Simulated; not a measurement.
# Vibrations of species on Ti(0001)

Aim: bond lengths and vibrational modes of species bound on Ti(0001).

Method: DFT PBE, scalar-relativistic, plane waves, PAW; PAW set soft_1.

**1. The bulk crystal behind the slab**

It takes space group P6_3/mmc (No. 194, hexagonal). The conventional cell has a = 2.940 Å, b = 2.940 Å, c = 4.650 Å, α = 90.00°, β = 90.00°, γ = 120.00°. Ti has 12 Ti at 2.88 to 2.94 Å nearest.

As a file:

```cif
data_structure
_symmetry_space_group_name_H-M 'P 1'
_symmetry_Int_Tables_number 1
_cell_length_a 2.9400
_cell_length_b 2.9400
_cell_length_c 4.6500
_cell_angle_alpha 90.000
_cell_angle_beta 90.000
_cell_angle_gamma 120.000
_cell_volume 34.81
loop_
_atom_site_label
_atom_site_type_symbol
_atom_site_fract_x
_atom_site_fract_y
_atom_site_fract_z
_atom_site_occupancy
Ti1 Ti 0.33333 0.66667 0.25000 1
Ti2 Ti 0.66667 0.33333 0.75000 1
```

**2. Relaxation of the host**

The host crystal is relaxed at the same level, and its volume sets the scale of the cells that follow.

The input, input.yaml:

```yaml
crystal:
  lattice:
    - [2.94, 0.0, 0.0]
    - [-1.47, 2.5461146871, 0.0]
    - [0.0, 0.0, 4.65]
  atoms:
    - { symbol: Ti, position: [0.3333333333, 0.6666666667, 0.25] }
    - { symbol: Ti, position: [0.6666666667, 0.3333333333, 0.75] }
kpoints:
  mp_grid: { grid: [21, 21, 12] }
hamiltonian:
  xc: pbe
  pseudopotentials: { kind: paw, paw: { folder: soft_1 } }
scf:
  occupations: { method: methfessel_paxton, width: 0.15 }
output:
  forces: true
  stress: true
  eigenvalues: true
relax:
  adjacent_minimum: "off"
  f_tol: 0.002
  max_steps: 60
  cell: { stress_tol: 0.02 }
```

On the command line:

```sh
> dft run input.yaml --threads 8 --pin off --max-ram 20480MiB --backend cpu --events-out ev --progress --plain --runs-dir out
```

Numbers of over 12 decimals in the logs are rounded to 6 here.

The log of the run:

```text
The last accepted step is kept in <dir> (removed where the run ends without a failure and the disk answers)
Engine: dft, aarch64-unknown-linux-gnu
Pseudopotentials: kind: paw
Pseudopotential: Ti, paw, valence charge 12, recommended cutoff 420 eV (normal), soft_1/Ti.paw
Functional definition: PBE
  parameter kappa = 0.804
  parameter beta = 0.066725
  exchange = pbe_x(kappa = kappa, mu = beta*pi^2/3)
[...]
--- Relaxed structure (3 steps of the walk, 2 accepted, 1 SCFs on fresh bases) ---
  F+E_penalty+E_count = -4999.33640977 eV   max|allowed force component| = 2.591e-16 eV/Å   (the final SCF, on the basis selected at the relaxed cell)
  cell:  # Å, volume = 34.7684 Å³
    - [2.938405, 0.0, 0.0]
    - [-1.469202, 2.544733, 0]
    - [0.0, 0, 4.649765]
  atoms:
    - { symbol: Ti, position: [0.333333, 0.666667, 0.250000] }
    - { symbol: Ti, position: [0.666667, 0.333333, 0.750000] }
[key lines of the parts left out:]
SCF converged after 4 iterations
Free energy (F): -4999.336410 eV
Fermi energy:    13.295211 eV
P = ⅓ Tr σ = -0.0008 GPa (-0.008 kbar)
```

Run time: 9 s. Hardware: 8 threads of Arm Neoverse N1, shared host; peak memory 0.5 GiB; 65 s of CPU time.

Little changed from the start: no atom moved by 0.005 Å and no cell edge by 0.1 %.

This step gave:

| Item | Value |
| --- | --- |
| pressure | -7.92e-4 GPa |
| volume per atom | 17.38 Å³ |
| gap on the k-mesh | 0 eV |

The forces vanish by symmetry.

**3. Letting the atoms settle: H at the hcp hollow site, 1 monolayer**

The slab carries H at the hcp hollow site, 1 monolayer. The typed slab is scaled evenly to the volume of the relaxed bulk, at the typed c/a. The lowest layers are held, and the other atoms relax. The program lengthens the typed cell of 22.5 Å along the normal to 38.8 Å, as its cut-off of the electrostatics needs, and moves no atom.

System of this step: H at the hcp hollow site, 1 monolayer on Ti(0001). The cell holds 5 atoms: 4 Ti and 1 H. Its edges and angles: a = 2.939 Å, b = 2.939 Å, c = 38.844 Å, α = 90.0°, β = 90.0°, γ = 60.0°. It derives from Ti. Vacuum lies along c.

The input, input.yaml:

```yaml
crystal:
  lattice:
    - [2.9388869341, 0.0, 0.0]
    - [1.469443467, 2.5451460584, 0.0]
    - [0.0, 0.0, 22.5164721737]
  atoms:
    - { symbol: Ti, position: [0.666667, 0.666667, 0.332963] }
    - { symbol: Ti, position: [0.0, 0.0, 0.436182] }
    - { symbol: Ti, position: [0.666667, 0.666667, 0.539401] }
    - { symbol: Ti, position: [0.0, 0.0, 0.642619] }
    - { symbol: H, position: [0.666667, 0.666667, 0.667037] }
  periodic: [true, true, false]
kpoints:
  mp_grid: { grid: [12, 12, 1] }
hamiltonian:
  xc: pbe
  pseudopotentials: { kind: paw, paw: { folder: soft_1 } }
scf:
  occupations: { method: methfessel_paxton, width: 0.15 }
output:
  forces: true
  eigenvalues: true
relax:
  adjacent_minimum: "off"
  f_tol: 0.003
  max_steps: 120
  constraints: [{ sites: [0, 1] }]
```

The log of the run:

```text
Warning: crystal.periodic: the lattice vector that does not repeat stood 0.000° off the slab's normal, 22.516 Å along it as the deck builds it. The run solves the slab on a vector along the normal, 38.844 Å long, with every atom where it was (on the deck's vector they left 14.99 Å outside them, and the widest stretch free of ions among them is 2.32 Å). A fractional position that the run reports is one of the run's ce [...]
Warning: the atoms were moved onto the symmetric positions of the space group found under crystal.symmetry.tolerance 1.0e-5 (fractional; no operation is sought that the atoms, as they stand in a round, miss by more than twice it, and no atom is moved by as much as it), and the run uses the moved positions. Before a round's move an operation carried an atom to 1.76e-6 Å from where it should land, the largest such dist [...]
[...]
crystal.periodic: the lattice vector that does not repeat stood 0.000° off the slab's normal, 22.516 Å along it as the deck builds it. The run solves the slab on a vector along the normal, 38.844 Å long, with every atom where it was (on the deck's vector they left 14.99 Å outside them, and the widest stretch free of ions among them is 2.32 Å). A fractional position that the run reports is one of the run's cell, which [...]
[...]
Crystal: 5 atoms, lattice volume = 290.552 Å³
Basis set: ecut = 420 eV, 5613 PW (Γ), exchange–correlation on 40×40×540 points (8 copies of the dense FFT grid, shifted against one another)
Bands: 30, of which v1, the nominal top of the filled ones, is band 25 counted from 1 (24 counted from 0)
Symmetry: 6 space group operations
[...]
k-points: 19 of 144 (time reversal used)
[...]
SCF iter   1: F=—  HF=-10016.730473 eV  |F-HF|=—  |Δ(HF+E_count)|=         —  Δρ=4.41e-2  dr2=7.16e1  ethr=3.10e-3  ⟨swp⟩=11.8  Hψ=3976  notcnv=0
[...]
SCF iter  15: F=-10013.473361 eV  HF=-10013.473361 eV  |F-HF|=2.15e-9  |Δ(HF+E_count)|=   5.68e-9  S|Δr|=    0.00e0  Δρ=2.13e-7  dr2=1.63e-10  ethr=2.40e-12  ⟨swp⟩=2.7  Hψ=1888  notcnv=0
SCF 1 converged in 15 iterations: F = -10013.473361 eV  dr2 = 1.63e-10
[...]
relax step   1: F+E_penalty+E_count = -10013.47336120 eV  Δ(F+E_penalty+E_count) = +0.000e0 eV  max|allowed force component| = 1.351e0 eV/Å  Δτ_max = 0.0000 Å  (15 SCF iters, dr2 threshold 2.25e-7 eV, accepted)
[...]
SCF iter   6: F=-10013.748477 eV  HF=-10013.748513 eV  |F-HF|=3.58e-5  |Δ(HF+E_count)|=   1.03e-5  S|Δr|=    0.00e0  Δρ=6.18e-5  dr2=4.30e-5  ethr=2.04e-7  ⟨swp⟩=11.3  Hψ=3679  notcnv=0
SCF 2 converged in 6 iterations: F = -10013.748477 eV  dr2 = 4.30e-5
relax step   2: F+E_penalty+E_count = -10013.74847706 eV  Δ(F+E_penalty+E_count) = -2.751e-1 eV  max|allowed force component| = 5.211e-1 eV/Å  Δτ_max = 0.1945 Å  (6 SCF iters, dr2 threshold 1.00e-4 eV, accepted)
[...]
SCF iter   7: F=-10013.794848 eV  HF=-10013.794848 eV  |F-HF|=8.39e-8  |Δ(HF+E_count)|=   5.74e-7  S|Δr|=    0.00e0  Δρ=1.33e-5  dr2=6.00e-7  ethr=3.46e-8  ⟨swp⟩=12.2  Hψ=2849  notcnv=0
SCF 3 converged in 7 iterations: F = -10013.794848 eV  dr2 = 6.00e-7
relax step   3: F+E_penalty+E_count = -10013.79484753 eV  Δ(F+E_penalty+E_count) = -4.637e-2 eV  max|allowed force component| = 1.894e-1 eV/Å  Δτ_max = 0.1999 Å  (7 SCF iters, dr2 threshold 1.70e-5 eV, accepted)
[...]
relax step   4: F+E_penalty+E_count = -10013.80221840 eV  Δ(F+E_penalty+E_count) = -7.371e-3 eV  max|allowed force component| = 2.757e-2 eV/Å  Δτ_max = 0.0799 Å  (8 SCF iters, dr2 threshold 4.74e-6 eV, accepted)
[...]
relax step   5: F+E_penalty+E_count = -10013.80227713 eV  Δ(F+E_penalty+E_count) = -5.873e-5 eV  max|allowed force component| = 2.999e-3 eV/Å  Δτ_max = 0.0035 Å  (6 SCF iters, dr2 threshold 4.75e-8 eV, accepted)
[...]
relax step   6: F+E_penalty+E_count = -10013.80227713 eV  Δ(F+E_penalty+E_count) = -2.790e-9 eV  max|allowed force component| = 3.031e-3 eV/Å  Δτ_max = 0.0000 Å  (3 SCF iters, accepted)
SCF iter   1: F=—  HF=-10013.802245 eV  |F-HF|=—  |Δ(HF+E_count)|=         —  Δρ=3.94e-5  dr2=4.18e-5  ethr=4.60e-7  ⟨swp⟩=1.9  Hψ=904  notcnv=0
[...]
SCF iter   4: F=-10013.802278 eV  HF=-10013.802278 eV  |F-HF|=8.01e-9  |Δ(HF+E_count)|=   2.65e-8  S|Δr|=    0.00e0  Δρ=1.17e-6  dr2=8.09e-9  ethr=1.84e-11  ⟨swp⟩=10.1  Hψ=3177  notcnv=0
SCF 7 converged in 4 iterations: F = -10013.802278 eV  dr2 = 8.09e-9
relax step   7: F+E_penalty+E_count = -10013.80227789 eV  Δ(F+E_penalty+E_count) = -7.622e-7 eV  max|allowed force component| = 5.468e-5 eV/Å  Δτ_max = 0.0005 Å  (4 SCF iters, accepted)
SCF converged after 4 iterations
[...]
Free energy (F): -10013.802278 eV
[...]
Internal energy: -10013.805517 eV  (E = F + TS)
E sigma→0 (E₀):  -10013.803088 eV
Entropy (-TS):   0.003239 eV (0.648 meV/atom)
Fermi energy:    -4.526626 eV
[...]
--- Forces (eV/Å), atoms counted from 1 ---
  atom   1  Ti     0.00000000     0.00000000     0.59456516
  atom   2  Ti    -0.00000000    -0.00000000    -0.59459994
  atom   3  Ti     0.00000000     0.00000000     0.00005070
  atom   4  Ti    -0.00000000    -0.00000000     0.00005468
  atom   5  H     -0.00000000    -0.00000000    -0.00004902
  max |Σ_I F_I| component: 2.16e-5 eV/Å
--- Band table (eV; the first three rows and the last of 19) ---
  k-point 0: bands = [... 21 lower, -4.6757, -4.2319, -4.1394, -3.9138, -3.9138, -3.8120, -3.8120, -3.8041, ... 1 higher]
  k-point 1: bands = [... 21 lower, -4.7543, -4.4008, -4.2482, -4.0476, -3.9920, -3.7978, -3.7828, -3.6986, ... 1 higher]
  k-point 2: bands = [... 21 lower, -5.0553, -4.7389, -4.4472, -4.3209, -4.2119, -3.9088, -3.6963, -3.5183, ... 1 higher]
  k-point 18: bands = [... 21 lower, -5.7418, -5.3168, -5.2484, -4.6165, -4.5472, -4.5111, -4.4360, -4.2674, ... 1 higher]
--- Relaxed structure (7 steps of the walk, 7 accepted, 0 SCFs on fresh bases) ---
  F+E_penalty+E_count = -10013.80227789 eV   max|allowed force component| = 5.468e-5 eV/Å
  cell:  # Å, volume = 290.5516 Å³
    - [2.938884, 2.8867404185405106e-11, 0.0]
    - [1.469442, 2.545148, 0.0]
    - [0.0, 0.0, 38.844336]
  atoms:
    - { symbol: Ti, position: [0.666667, 0.666667, 0.193005] }
    - { symbol: Ti, position: [3.700742533091202e-17, 3.700742533091201e-17, 0.252837] }
    - { symbol: Ti, position: [0.666667, 0.666667, 0.314313] }
    - { symbol: Ti, position: [3.700742533091202e-17, 3.700742533091201e-17, 0.372500] }
    - { symbol: H, position: [0.666667, 0.666667, 0.398305] }
```

Wall time 30 s (8 threads); peak memory 0.81 GiB.

The steps of the relaxation:

| step | energy less that of the first step (eV) | largest force component (eV/Å) |
| --- | --- | --- |
| 1 | 0.0000 | 1.3513 |
| 2 | -0.2751 | 0.5211 |
| 3 | -0.3215 | 0.1894 |
| 4 | -0.3289 | 0.0276 |
| 5 | -0.3289 | 0.0030 |
| 6 | -0.3289 | 0.0030 |
| 7 | -0.3289 | 0.0001 |

Forces are held to the 6 operations that the run works with; a distortion that breaks them can't arise in this run.

The atoms that moved most (Å):

| atom | dx | dy | dz | length |
| --- | --- | --- | --- | --- |
| H5 | 0.000 | 0.000 | 0.453 | 0.453 |
| Ti3 | 0.000 | 0.000 | 0.064 | 0.064 |

The largest force component left on a free atom is 0.055 meV/Å.

**4. Modes of the chosen sites: H at the hcp hollow site, 1 monolayer**

Only 2 sites are displaced (1 Ti and 1 H), with their periodic images, and all others stay at rest. This gives the modes that are localised on these sites for less work than the whole matrix.

input.yaml, the sections that differ from step 3:

```yaml
crystal:
  lattice:
    - [2.938884229, 0.0, 0.0]
    - [1.4694421145, 2.5451484011, 0.0]
    - [0.0, 0.0, 38.8443358499]
  atoms:
    - { symbol: Ti, position: [0.6666666667, 0.6666666667, 0.1930050279] }
    - { symbol: Ti, position: [0.0, 0.0, 0.252836859] }
    - { symbol: Ti, position: [0.6666666667, 0.6666666667, 0.3143132081] }
    - { symbol: Ti, position: [0.0, 0.0, 0.3725002543] }
    - { symbol: H, position: [0.6666666667, 0.6666666667, 0.398305054] }
  periodic: [true, true, false]
output:
  eigenvalues: true
phonons:
  method: fd
  supercell: [1, 1, 1]
  displaced_sites: [3, 4]
  rigid_motions: translations
# kpoints, hamiltonian, scf: as in step 3
# relax: removed
```

The log of the run:

```text
[...]
Crystal: 5 atoms, lattice volume = 290.552 Å³
Basis set: ecut = 420 eV, 5613 PW (Γ), exchange–correlation on 40×40×540 points (8 copies of the dense FFT grid, shifted against one another)
Bands: 30, of which v1, the nominal top of the filled ones, is band 25 counted from 1 (24 counted from 0)
Symmetry: 6 space group operations
k-points: 19 of 144 (time reversal used)
[...]
SCF iter   1: F=—  HF=-10016.685405 eV  |F-HF|=—  |Δ(HF+E_count)|=         —  Δρ=4.29e-2  dr2=6.62e1  ethr=3.10e-3  ⟨swp⟩=11.7  Hψ=3868  notcnv=0
[...]
SCF iter  15: F=-10013.802278 eV  HF=-10013.802278 eV  |F-HF|=6.40e-10  |Δ(HF+E_count)|=   3.07e-9  S|Δr|=    0.00e0  Δρ=8.00e-8  dr2=3.58e-11  ethr=1.00e-12  ⟨swp⟩=13.9  Hψ=3800  notcnv=0
SCF 1 converged in 15 iterations: F = -10013.802278 eV  dr2 = 3.58e-11
[...]
Symmetry: 2 space group operations
k-points: 43 of 144 (time reversal used)
[...]
SCF iter  10: F=-10013.802259 eV  HF=-10013.802259 eV  |F-HF|=5.82e-11  |Δ(HF+E_count)|=  1.27e-11  S|Δr|=    0.00e0  Δρ=1.06e-8  dr2=7.49e-13  ethr=1.00e-12  ⟨swp⟩=7.6  Hψ=5812  notcnv=0
SCF 2 converged in 10 iterations: F = -10013.802259 eV  dr2 = 7.49e-13
[...]
SCF iter   6: F=-10013.802259 eV  HF=-10013.802259 eV  |F-HF|=2.49e-10  |Δ(HF+E_count)|=  4.18e-11  S|Δr|=    0.00e0  Δρ=1.76e-8  dr2=2.15e-12  ethr=1.00e-12  ⟨swp⟩=8.8  Hψ=8777  notcnv=0
SCF 3 converged in 6 iterations: F = -10013.802259 eV  dr2 = 2.15e-12
[...]
SCF iter   8: F=-10013.802266 eV  HF=-10013.802266 eV  |F-HF|=7.46e-11  |Δ(HF+E_count)|=  9.09e-12  S|Δr|=    0.00e0  Δρ=1.72e-8  dr2=1.34e-12  ethr=1.00e-12  ⟨swp⟩=10.4  Hψ=7839  notcnv=0
SCF 4 converged in 8 iterations: F = -10013.802266 eV  dr2 = 1.34e-12
[...]
SCF iter   6: F=-10013.802266 eV  HF=-10013.802266 eV  |F-HF|=2.78e-10  |Δ(HF+E_count)|=  1.46e-11  S|Δr|=    0.00e0  Δρ=1.18e-8  dr2=1.31e-12  ethr=1.00e-12  ⟨swp⟩=10.0  Hψ=7809  notcnv=0
SCF 5 converged in 6 iterations: F = -10013.802266 eV  dr2 = 1.31e-12
SCF converged after 15 iterations
[...]
Free energy (F): -10013.802278 eV
[...]
Internal energy: -10013.805517 eV  (E = F + TS)
E sigma→0 (E₀):  -10013.803088 eV
Entropy (-TS):   0.003239 eV (0.648 meV/atom)
Fermi energy:    -4.526630 eV
[...]
--- Forces (eV/Å), atoms counted from 1 ---
  atom   1  Ti    -0.00000000     0.00000000     0.59450856
  atom   2  Ti    -0.00000000    -0.00000000    -0.59455675
  atom   3  Ti    -0.00000000     0.00000000     0.00004397
  atom   4  Ti     0.00000000    -0.00000000     0.00004709
  atom   5  H      0.00000000    -0.00000000    -0.00004247
  max |Σ_I F_I| component: 4.01e-7 eV/Å
--- Band table (eV; the first three rows and the last of 19) ---
  k-point 0: bands = [... 21 lower, -4.6757, -4.2319, -4.1394, -3.9138, -3.9138, -3.8120, -3.8120, -3.8041, ... 1 higher]
  k-point 1: bands = [... 21 lower, -4.7543, -4.4008, -4.2482, -4.0476, -3.9920, -3.7978, -3.7829, -3.6986, ... 1 higher]
  k-point 2: bands = [... 21 lower, -5.0553, -4.7389, -4.4472, -4.3209, -4.2119, -3.9088, -3.6963, -3.5183, ... 1 higher]
  k-point 18: bands = [... 21 lower, -5.7418, -5.3168, -5.2484, -4.6165, -4.5472, -4.5111, -4.4360, -4.2674, ... 1 higher]
--- Phonons: 4 displaced members + reference (amplitude 0.0025 Å, Σ member SCF iterations 30) ---
  symmetry images taken by strict's conditions (phonons.symmetry_images: auto; settled by no image being taken that strict refuses)
  force constants formed among 2 of 5 sites (Ti 3, H 4); the other 3 at rest. The modes move the named sites alone.
  the frequencies, the zero-point energy and the sums are of the block with the acoustic sum rule laid on its rows. Row sums over every site: 3.3e-4 eV/Å² at the most
  transpose residual: 1.8e-4 eV/Å²
  largest component of a force at the reference: 4.7e-5 eV/Å on a named site, 5.9e-1 eV/Å on a site at rest
  frequencies among the named sites at Γ of the cell (cm⁻¹): 80.77 80.77 166.41 997.50 1030.84 1030.84
  unstable modes among the named sites: 0
  frequencies as built, with no sum rule (cm⁻¹): 80.77 80.77 166.42 997.54 1030.85 1030.85
  zero-point energy: 0.209975 eV/cell   skipped modes (ω ≤ 0): 0
  not written: the harmonic force-constant file, the file of eigenvectors (these modes' are written with the force constants), the density of states and the dispersion, which are of every site
```

Wall time 41 s (8 threads); peak memory 0.88 GiB; 5.2 min of CPU time.

The other atoms of the cell are at rest; shares are of the kinetic energy, a minus sign marks an imaginary mode, and where like sites share a mode the one named is one choice of several. Modes of the displaced sites:

| mode | frequency (cm⁻¹) | share of Ti (%) | share of H (%) | site with the largest share | its share (%) |
| --- | --- | --- | --- | --- | --- |
| 1 | 80.8 | 98 | 2 | Ti4 | 98 |
| 2 | 80.8 | 98 | 2 | Ti4 | 98 |
| 3 | 166.4 | 98 | 2 | Ti4 | 98 |
| 4 | 997.5 | 2 | 98 | H5 | 98 |
| 5 | 1030.8 | 2 | 98 | H5 | 98 |
| 6 | 1030.8 | 2 | 98 | H5 | 98 |

The same force constants with another mass on the added atoms, against the natural mean mass; listed are the real modes with at least half of their motion on these atoms, followed through small steps of mass, less those that pass through avoided crossings, where the squared overlap of new and old mass-weighted patterns is under 0.8. Modes after a change of mass:

| substitution | mode | frequency (cm⁻¹) | after (cm⁻¹) | ratio |
| --- | --- | --- | --- | --- |
| D for H | 4 | 997.5 | 712.4 | 1.4 |
| D for H | 5 | 1030.8 | 737.3 | 1.398 |
| D for H | 6 | 1030.8 | 737.3 | 1.398 |

The highest mode of the block lies at 1030.8 cm⁻¹; the acoustic sum rule moved it by 0.0 cm⁻¹.

[end of part 1 of 2]

[Logs are printed without paths, hosts, clocks, repeated set-up lines and the standing remarks that a program may print on its own settings, such as how far it seeks lower states.]

[Hosts, paths, dates, database ids (printed as entryN), source tags and the programs' standing remarks are cut or masked in the printed files.]
